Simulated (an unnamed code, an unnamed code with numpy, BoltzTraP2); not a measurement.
# Carriers in KCuCl2 (invented, alpha-NaFeO2 type), part 3 of 4

How do electrons and holes move in KCuCl2 (invented, alpha-NaFeO2 type)? Find the band edges, their curvature and the transport coefficients against doping.

unnamed code; DFT PBE, scalar-relativistic, plane waves, PAW.

So far, gap on the ground-state mesh (eV): step 2 (a first look on a coarse mesh) 1.26; step 3 (relaxing cell and atoms) 1.33; step 4 (relaxing cell and atoms, k-mesh 9×9×9, smearing width 0.02 eV) 1.33. The relaxed cell has a = 4.013, c = 19.921 Å (conventional setting).

### 7. Effective masses

Central differences along 13 directions give the curvature at each extremum. Two step lengths are used, which the caption names.

Input file input.yaml:

```yaml
crystal:
  lattice:
    - [2.0066468697, 1.1585379442, 6.6404433673]
    - [-2.0066468697, 1.1585379442, 6.6404433673]
    - [0.0, -2.317076387, 6.6404432803]
  atoms:
    - { symbol: K, position: [1.0, 0.0, 0.0] }
    - { symbol: Cu, position: [0.5, 0.5, 0.5] }
    - { symbol: Cl, position: [0.2314419111, 0.2314419111, 0.2314419111] }
    - { symbol: Cl, position: [0.7685580889, 0.7685580889, 0.7685580889] }
kpoints:
  mp_grid: { grid: [9, 9, 9] }
hamiltonian:
  xc: pbe
scf:
  occupations: { method: gaussian, width: 0.01 }
  n_extra_bands: 10
output:
  eigenvalues: true
  eigenstates:
    kpoints:
      - [0.0, 0.0, 0.0]
      - [0.002554942, -0.002554942, 0.0]
      - [0.001475096, 0.001475096, -0.002950193]
      - [0.008454875, 0.008454875, 0.008454875]
      - [0.002849668, -0.000763566, -0.002086102]
      - [0.000763566, -0.002849668, 0.002086102]
      - [0.007785116, 0.004171883, 0.005978499]
      - [-0.004171883, -0.007785116, -0.005978499]
      [... 151 more points cut here ...]
checkpoint:
  read: start.run
  write: ck
  compress: false
  write_wavefunctions: false
  write_every: 100000
```

The run is started by

```sh
$ dft run input.yaml --threads 2 --pin off --max-ram 5120MiB --backend cpu --events-out ev --progress --plain --runs-dir out
```

Numbers of over 12 decimals in the logs are rounded to 6 here.

What it wrote:

```text
[...]
Crystal: 4 atoms, lattice volume = 92.625 Å³
Basis set: ecut = 420 eV, 1799 PW (Γ), FFT grids on a1−a3, a2−a3, a3
Bands: 31, of which v1, the nominal top of the filled ones, is band 21 counted from 1 (20 counted from 0)
Symmetry: 12 space group operations
[...]
k-points: 85 of 729
[...]
SCF iter   2: F=-10326.011660 eV  HF=-10326.011660 eV  |F-HF|=2.00e-11  |Δ(HF+E_count)|=   1.66e-8  Δρ=2.90e-7  dr2=4.37e-11  ethr=1.00e-12  ⟨swp⟩=5.2  Hψ=9108  notcnv=0
SCF 1 converged in 2 iterations: F = -10326.011660 eV  dr2 = 4.37e-11
[...]
SCF converged after 2 iterations
Free energy (F): -10326.011660 eV
[...]
Internal energy: -10326.011660 eV  (E = F + TS)
E sigma→0 (E₀):  -10326.011660 eV
Fermi energy:    6.644456 eV
[...]
--- Band table (eV; the first three rows and the last of 85) ---
  k-point 0: bands = [... 17 lower, 5.2203, 5.3139, 5.9289, 5.9289, 7.3099, 9.8890, 10.5943, 12.2199, ... 6 higher]
  k-point 1: bands = [... 17 lower, 5.2613, 5.3460, 5.8769, 5.9107, 7.7028, 10.1112, 10.6451, 11.9771, ... 6 higher]
  k-point 2: bands = [... 17 lower, 5.3353, 5.3839, 5.7752, 5.8846, 8.5148, 10.3257, 10.6393, 11.8578, ... 6 higher]
  k-point 84: bands = [... 17 lower, 5.2621, 5.3412, 5.8694, 5.9444, 8.5201, 9.5861, 10.2453, 11.9449, ... 6 higher]
```

Wall time 8.8 s (2 threads of Arm Neoverse V2, shared host); peak memory 0.47 GiB; 17 s of CPU time.

Numbers from this step:

| Item | Value |
| --- | --- |
| gap | 1.329 eV |
| least direct gap at the extrema | 1.381 eV |

Principal masses from central differences at 0.008 and 0.03 1/Å; none where several bands meet, where no mass tensor could be fitted or where the gap at the point is too small for a parabola. Band extrema:

| band | point | k1 | k2 | k3 | valleys in the zone | degeneracy | E - E_VBM (eV) | direct gap there (eV) | m1 (m_e) | m2 (m_e) | m3 (m_e) | DOS mass of one valley (m_e) | conductivity mass (m_e) | non-parabolicity (1/eV) |
| --- | --- | --- | --- | --- | --- | --- | --- | --- | --- | --- | --- | --- | --- | --- |
| conduction | Γ | 0 | 0 | 0 | 1 | 1 | 1.329 | 1.381 | 0.369 | 0.37 | 0.418 | 0.385 | 0.384 | - |
| valence | T | -0.5 | -0.5 | -0.5 | 1 | 2 | 0 | 2.397 | - | - | - | - | - | - |
| valence | L | 0 | 0 | -0.5 | 3 | 1 | -0.0646 | 3.381 | 1.84 | 6.12 | 26 | 6.64 | 4.02 | - |

Cartesian directions of the cell. Directional masses, by row:

| band | point | branch from the edge | offset from the edge (eV) | m along 100 (m_e) | m along 010 (m_e) | m along 001 (m_e) | m along 110 (m_e) | m along 101 (m_e) | m along 011 (m_e) | m along 111 (m_e) |
| --- | --- | --- | --- | --- | --- | --- | --- | --- | --- | --- |
| conduction | Γ | 1 | 0 | 0.37 | 0.37 | 0.418 | 0.37 | 0.392 | 0.391 | 0.384 |
| valence | T | 1 | 0 | 4.01 | 4.01 | 6.79 | 4.01 | 5.61 | 3.55 | 6.51 |
| valence | T | 2 | 0 | 1.1 | 1.1 | 6.79 | 1.1 | 1.82 | 2.25 | 1.4 |
| valence | L | 1 | 0 | 1.84 | 8.46 | 12 | 3.02 | 3.18 | 6.2 | 3.47 |
| valence | L | 2 | 0.1029 | 12.6 | 3.24 | 37.2 | 5.15 | 18.8 | 4.72 | 5.96 |

The band alignment (eV, zero at the valence-band maximum):

|  | energy (eV) |
| --- | --- |
| conduction Γ | 1.33 |
| valence T | 0.00 |
| valence T | 0.00 |
| valence L | -0.07 |
| valence L | -0.17 |

The refined gap is 1.329 eV, within a few meV of the value on the ground-state mesh.

### 8. Boltzmann transport at constant relaxation time

Boltzmann transport with one relaxation time: doping only moves the chemical potential, and τ drops out of the Seebeck and Hall coefficients.

This step: DFT PBE, scalar-relativistic, plane waves, PAW (unnamed code with numpy post-processing).

Numbers from this step:

- hole density-of-states mass at 300 K: 10.1 m_e, all valleys
- electron density-of-states mass at 300 K: 0.389 m_e, all valleys; rough where light
- gap used: 1.329 eV

Rigid bands, constant relaxation time; rows that the mesh does not resolve are left out; y agrees with x. Transport, by row, the first 40 of 48 rows:

| T (K) | doping (cm^-3, + holes) | mu - E_VBM (eV) | S x (uV/K) | S z (uV/K) | sigma/tau x (1/(Ω m s)) | sigma/tau z (1/(Ω m s)) | kappa_e/tau x (W/(m K s)) | kappa_e/tau z (W/(m K s)) | S² sigma/tau x (W/(m K² s)) | S² sigma/tau z (W/(m K² s)) | R_H, B along z (cm³/C) | Lorenz number (1e-8 V²/K²) | conductivity mass (m_e) | minority/majority carriers | mean S with tau ~ 1/DOS (uV/K) |
| --- | --- | --- | --- | --- | --- | --- | --- | --- | --- | --- | --- | --- | --- | --- | --- |
| 300 | -1.00e21 | 2.093 | -13.4 | -10.4 | 5.10e19 | 3.86e19 | 3.72e14 | 2.80e14 | 9.19e9 | 4.19e9 | -0.00623 | 2.43 | 0.602 | 5.50e-36 | -0.6 |
| 300 | -3.00e20 | 1.714 | -27.7 | -26.4 | 1.91e19 | 1.59e19 | 1.37e14 | 1.14e14 | 1.46e10 | 1.11e10 | -0.0208 | 2.4 | 0.469 | 4.30e-29 | -12.6 |
| 300 | -1.00e20 | 1.522 | -54.6 | -53.6 | 6.98e18 | 5.99e18 | 4.84e13 | 4.15e13 | 2.08e10 | 1.72e10 | -0.0624 | 2.31 | 0.424 | 2.20e-25 | -32.4 |
| 300 | -3.00e19 | 1.412 | -110.4 | -109.3 | 2.19e18 | 1.91e18 | 1.39e13 | 1.20e13 | 2.66e10 | 2.28e10 | -0.208 | 2.11 | 0.404 | 5.10e-23 | -77.9 |
| 300 | -1.00e19 | 1.357 | -184.3 | -183.5 | 7.39e17 | 6.47e17 | 4.37e12 | 3.79e12 | 2.51e10 | 2.18e10 | -0.625 | 1.96 | 0.398 | 1.30e-21 | -144.1 |
| 300 | -3.00e18 | 1.316 | -279.5 | -278.9 | 2.23e17 | 1.96e17 | 1.27e12 | 1.10e12 | 1.74e10 | 1.52e10 | -2.08 | 1.89 | 0.395 | 2.10e-20 | -234.9 |
| 300 | -1.00e18 | 1.284 | -371.6 | -371.1 | 7.45e16 | 6.53e16 | 4.17e11 | 3.62e11 | 1.03e10 | 8.99e9 | -6.25 | 1.86 | 0.394 | 2.10e-19 | -325.5 |
| 300 | -1.00e17 | 1.223 | -568.8 | -568.4 | 7.46e15 | 6.54e15 | 4.15e10 | 3.60e10 | 2.41e9 | 2.11e9 | -62.5 | 1.85 | 0.394 | 2.20e-17 | -522 |
| 300 | 1.00e17 | 0.2323 | 988.3 | 949.1 | 6.07e14 | 1.11e14 | 2.61e9 | 5.10e8 | 5.93e8 | 1.00e8 | 91.3 | 1.44 | 6.38 | 2.30e-17 | 893.6 |
| 300 | 1.00e18 | 0.1728 | 789.9 | 750.7 | 6.07e15 | 1.11e15 | 2.61e10 | 5.10e9 | 3.79e9 | 6.26e8 | 9.13 | 1.44 | 6.38 | 2.30e-19 | 695.2 |
| 300 | 3.00e18 | 0.1444 | 695.2 | 656.1 | 1.82e16 | 3.33e15 | 7.82e10 | 1.53e10 | 8.79e9 | 1.43e9 | 3.04 | 1.44 | 6.38 | 2.50e-20 | 600.6 |
| 300 | 1.00e19 | 0.1132 | 591.6 | 552.5 | 6.06e16 | 1.11e16 | 2.60e11 | 5.09e10 | 2.12e10 | 3.38e9 | 0.913 | 1.44 | 6.39 | 2.30e-21 | 496.9 |
| 300 | 3.00e19 | 0.0847 | 497.4 | 458.3 | 1.81e17 | 3.30e16 | 7.79e11 | 1.52e11 | 4.48e10 | 6.94e9 | 0.305 | 1.44 | 6.41 | 2.50e-22 | 402.6 |
| 300 | 1.00e20 | 0.0531 | 394.9 | 356.3 | 5.98e17 | 1.08e17 | 2.56e12 | 5.04e11 | 9.33e10 | 1.37e10 | 0.0914 | 1.44 | 6.48 | 2.20e-23 | 300 |
| 300 | 3.00e20 | 0.0234 | 303.8 | 266.4 | 1.74e18 | 3.04e17 | 7.43e12 | 1.48e12 | 1.61e11 | 2.16e10 | 0.0305 | 1.44 | 6.69 | 2.30e-24 | 208.7 |
| 300 | 1.00e21 | -0.0118 | 210.4 | 177.9 | 5.34e18 | 8.48e17 | 2.21e13 | 4.59e12 | 2.36e11 | 2.69e10 | 0.00915 | 1.41 | 7.34 | 1.80e-25 | 115.4 |
| 600 | -1.00e21 | 2.088 | -27 | -19.9 | 5.06e19 | 3.80e19 | 7.28e14 | 5.26e14 | 3.68e10 | 1.50e10 | -0.00625 | 2.37 | 0.607 | 1.10e-17 | -1.3 |
| 600 | -3.00e20 | 1.707 | -54.8 | -52.2 | 1.88e19 | 1.57e19 | 2.61e14 | 2.14e14 | 5.65e10 | 4.27e10 | -0.0209 | 2.3 | 0.475 | 5.60e-14 | -26.4 |
| 600 | -1.00e20 | 1.51 | -102.8 | -100.9 | 6.86e18 | 5.86e18 | 8.75e13 | 7.39e13 | 7.25e10 | 5.96e10 | -0.0625 | 2.12 | 0.432 | 7.60e-12 | -66.6 |
| 600 | -3.00e19 | 1.386 | -181.8 | -180 | 2.13e18 | 1.84e18 | 2.51e13 | 2.14e13 | 7.05e10 | 5.98e10 | -0.208 | 1.95 | 0.415 | 2.80e-10 | -138.6 |
| 600 | -1.00e19 | 1.31 | -267.9 | -266.2 | 7.19e17 | 6.24e17 | 8.13e12 | 6.94e12 | 5.16e10 | 4.42e10 | -0.625 | 1.87 | 0.41 | 3.60e-9 | -221.2 |
| 600 | -3.00e18 | 1.241 | -368.4 | -366.8 | 2.17e17 | 1.88e17 | 2.41e12 | 2.06e12 | 2.94e10 | 2.53e10 | -2.08 | 1.84 | 0.408 | 4.60e-8 | -320.1 |
| 600 | -1.00e18 | 1.182 | -462.2 | -460.5 | 7.23e16 | 6.28e16 | 8.00e11 | 6.84e11 | 1.54e10 | 1.33e10 | -6.25 | 1.83 | 0.407 | 4.30e-7 | -413.4 |
| 600 | -1.00e17 | 1.062 | -660.1 | -658.5 | 7.24e15 | 6.29e15 | 7.99e10 | 6.83e10 | 3.15e9 | 2.73e9 | -62.5 | 1.83 | 0.407 | 4.40e-5 | -611.1 |
| 600 | 1.00e17 | 0.5434 | 1063 | 1063 | 3.05e14 | 5.01e13 | 2.33e9 | 1.46e9 | 3.44e8 | 56600000 | 119 | 1.54 | 12.8 | 4.40e-5 | 567.2 |
| 600 | 1.00e18 | 0.4243 | 867.3 | 878.5 | 3.04e15 | 4.99e14 | 1.05e10 | 3.49e9 | 2.29e9 | 3.85e8 | 12.1 | 0.622 | 12.8 | 4.40e-7 | 800.4 |
| 600 | 3.00e18 | 0.3675 | 772.7 | 784 | 9.13e15 | 1.50e15 | 3.13e10 | 1.02e10 | 5.45e9 | 9.19e8 | 4.03 | 0.614 | 12.8 | 4.90e-8 | 709.8 |
| 600 | 1.00e19 | 0.3052 | 668.9 | 680.3 | 3.04e16 | 4.98e15 | 1.04e11 | 3.38e10 | 1.36e10 | 2.31e9 | 1.21 | 0.613 | 12.8 | 4.40e-9 | 606.4 |
| 600 | 3.00e19 | 0.2484 | 574.3 | 585.7 | 9.12e16 | 1.49e16 | 3.12e11 | 1.01e11 | 3.01e10 | 5.12e9 | 0.403 | 0.613 | 12.9 | 4.90e-10 | 511.8 |
| 600 | 1.00e20 | 0.1859 | 470.6 | 482.4 | 3.03e17 | 4.95e16 | 1.03e12 | 3.36e11 | 6.70e10 | 1.15e10 | 0.121 | 0.612 | 12.9 | 4.40e-11 | 408.3 |
| 600 | 3.00e20 | 0.1285 | 376.2 | 388.9 | 8.97e17 | 1.46e17 | 3.06e12 | 9.94e11 | 1.27e11 | 2.21e10 | 0.0403 | 0.611 | 13.1 | 4.80e-12 | 314.4 |
| 600 | 1.00e21 | 0.0641 | 273 | 289 | 2.88e18 | 4.66e17 | 9.71e12 | 3.16e12 | 2.14e11 | 3.89e10 | 0.0121 | 0.605 | 13.6 | 4.10e-13 | 213 |
| 900 | -1.00e21 | 2.078 | -40.5 | -27.6 | 4.99e19 | 3.70e19 | 1.05e15 | 7.02e14 | 8.20e10 | 2.82e10 | -0.00628 | 2.28 | 0.618 | 1.70e-11 | -2.5 |
| 900 | -3.00e20 | 1.695 | -80.4 | -76.1 | 1.85e19 | 1.53e19 | 3.65e14 | 2.92e14 | 1.20e11 | 8.86e10 | -0.0209 | 2.17 | 0.485 | 8.00e-9 | -41.4 |
| 900 | -1.00e20 | 1.488 | -141.8 | -138.7 | 6.69e18 | 5.67e18 | 1.21e14 | 1.00e14 | 1.35e11 | 1.09e11 | -0.0627 | 2 | 0.444 | 3.40e-7 | -97.1 |
| 900 | -3.00e19 | 1.345 | -230.2 | -227.4 | 2.07e18 | 1.78e18 | 3.53e13 | 2.94e13 | 1.10e11 | 9.18e10 | -0.209 | 1.88 | 0.428 | 7.30e-6 | -181.2 |
| 900 | -1.00e19 | 1.244 | -319.9 | -317.2 | 6.97e17 | 5.99e17 | 1.16e13 | 9.70e12 | 7.14e10 | 6.03e10 | -0.627 | 1.84 | 0.424 | 8.00e-5 | -269.2 |
| 900 | -3.00e18 | 1.145 | -421.7 | -419.1 | 2.10e17 | 1.81e17 | 3.48e12 | 2.90e12 | 3.74e10 | 3.18e10 | -2.09 | 1.82 | 0.422 | 9.50e-4 | -370.3 |
| 900 | -1.00e18 | 1.059 | -514.8 | -512.6 | 7.07e16 | 6.08e16 | 1.21e12 | 9.81e11 | 1.87e10 | 1.60e10 | -6.21 | 1.87 | 0.422 | 0.0086 | -463.6 |
| 900 | -1.00e17 | 0.914 | -657.6 | -669.2 | 1.11e16 | 9.46e15 | 5.04e11 | 2.10e11 | 4.79e9 | 4.24e9 | -39.2 | 4.28 | - | 0.36 | -623.7 |

Mean of the diagonal. The Seebeck coefficient by p-type doping:

| p-type doping (cm^-3) | 300 K (μV/K) | 600 K (μV/K) | 900 K (μV/K) |
| --- | --- | --- | --- |
| 1.0e17 | 975 | 1063 | -666 |
| 1.0e18 | 777 | 871 | 242 |
| 3.0e18 | 682 | 776 | 674 |
| 1.0e19 | 579 | 673 | 687 |
| 3.0e19 | 484 | 578 | 604 |
| 1.0e20 | 382 | 474 | 501 |
| 3.0e20 | 291 | 380 | 407 |
| 1.0e21 | 200 | 278 | 303 |

The density of states has structure finer than the step of the table below, so its rows give means over 0.1 eV, whole bins alone (the curve runs from -1.5 to 2.82 eV). Peaks (eV: height): -0.74: 37.7, -0.60: 83.8, -0.18: 45.7.

Table of density of states by energy, zero at the valence-band maximum; means over each step:

energy (eV), density of states (states/eV/cell) and a bar:
```
     -0.9        0.0 
     -0.8       10.3 #########
     -0.7       15.1 #############
     -0.6       34.6 ##############################
     -0.5        0.0 
     -0.4        0.0 
     -0.3        1.1 #
     -0.2       22.0 ###################
     -0.1       15.8 ##############
      0.0        1.2 #
      0.1        0.0 
      0.2        0.0 
      0.3        0.0 
      0.4        0.0 
      0.5        0.0 
      0.6        0.0 
      0.7        0.0 
      0.8        0.0 
      0.9        0.0 
      1.0        0.0 
      1.1        0.0 
      1.2        0.0 
      1.3        0.0 
      1.4        0.0 
      1.5        0.1 
      1.6        0.1 
      1.7        0.1 
      1.8        0.1 
      1.9        0.2 
      2.0        0.2 
      2.1        0.2 
      2.2        0.3 
      2.3        0.3 
      2.4        0.4 
      2.5        0.5 
      2.6        0.5 
      2.7        0.6 #
```

Settings: bands on 18×18×18 points, 3241 star functions (5 a point), sums on 120×120×120; no shift of the gap.

The thermal density-of-states mass of electrons, 0.39 mₑ, agrees with 0.39 mₑ from the curvature and the valley count.

### 9. The same bands in BoltzTraP2

BoltzTraP2 reads the same dense bands, as an independent check.

This step: DFT PBE, scalar-relativistic, plane waves, PAW; rigid bands, constant relaxation time (BoltzTraP2 26.3.1).

The run is started by

```sh
$ btp2 -vv -n 2 interpolate -m 8 -e -0.1 -E 0.1 boltztrap.boltztrap
$ btp2 -vv -n 2 integrate interpolation.bt2 300:1000:300
```

What it wrote:

```text
[... loader messages cut ...]
INFO    │ successfully loaded a VASP calculation
INFO    │ Fermi energy: 0.244207
INFO    │ Number of independent second-order linear response tensors: 2
INFO    │ Nvalence (before BANDANA) = 42.0
INFO    │ BANDANA output
INFO    │ 16 0.189495 0.193927 True
INFO    │ 17 0.191844 0.198595 True
INFO    │ 18 0.194998 0.198680 True
INFO    │ 19 0.209691 0.219778 True
INFO    │ 20 0.212767 0.219778 True
INFO    │ 21 0.268634 0.354252 True
INFO    │ 22 0.343881 0.403649 True
INFO    │ Nvalence (after BANDANA chops off low and high lying bands) = 10.0
INFO    │ there are 580 irreducible k points in the input
INFO    │ 4640 irreducible k points have been requested
INFO    │ 12 unique rotations
INFO    │ 55680 total k points in the sphere
INFO    │ 4854 irreducible k points have been generated
INFO    │ the interpolation took 1.53 s
INFO    │ about to save the results to <dir>
INFO    │ saving the results took 0.166 s
INFO    │ successfully loaded a BT2 calculation
INFO    │ Fermi energy: 0.244207
INFO    │ sucessfully loaded interpolation.bt2
INFO    │ rebuilding the bands took 1.03 s
INFO    │ computing the DOS took 0.698 s
INFO    │ smoothing the DOS took 0.000468 s
INFO    │ Temperatures: [300. 600. 900.]
INFO    │ Fermi level from DFT: 0.244207
INFO    │ Refined Fermi level: 0.244104
INFO    │ Intrinsic chemical potential for each T: [0.24410418 0.24410418 0.24410418]
INFO    │ Chemical potentials: [0.21585149 0.21632632 0.21680116 0.21727599 0.21775083 0.21822566
INFO    │  ...
INFO    │ computing the FD moments took 0.0703 s
INFO    │ trace output file: interpolation.trace
INFO    │ conductivity/seebeck output file: interpolation.condtens
INFO    │ Hall coefficient output file: interpolation.halltens
INFO    │ JSON output file: interpolation.btj
```

It took 6.4 s on 2 threads; peak memory 0.91 GiB; 7.9 s of CPU time.

(Continued in part 4 of 4.)

[Launcher and loader lines and one remark on files are left out of these logs.]

[Logs are printed without paths, hosts, clocks, repeated set-up lines and the standing remarks that a program may print on its own settings, such as how far it seeks lower states.]

[Hosts, paths, dates, database ids (printed as entryN), source tags and the programs' standing remarks are cut or masked in the printed files.]
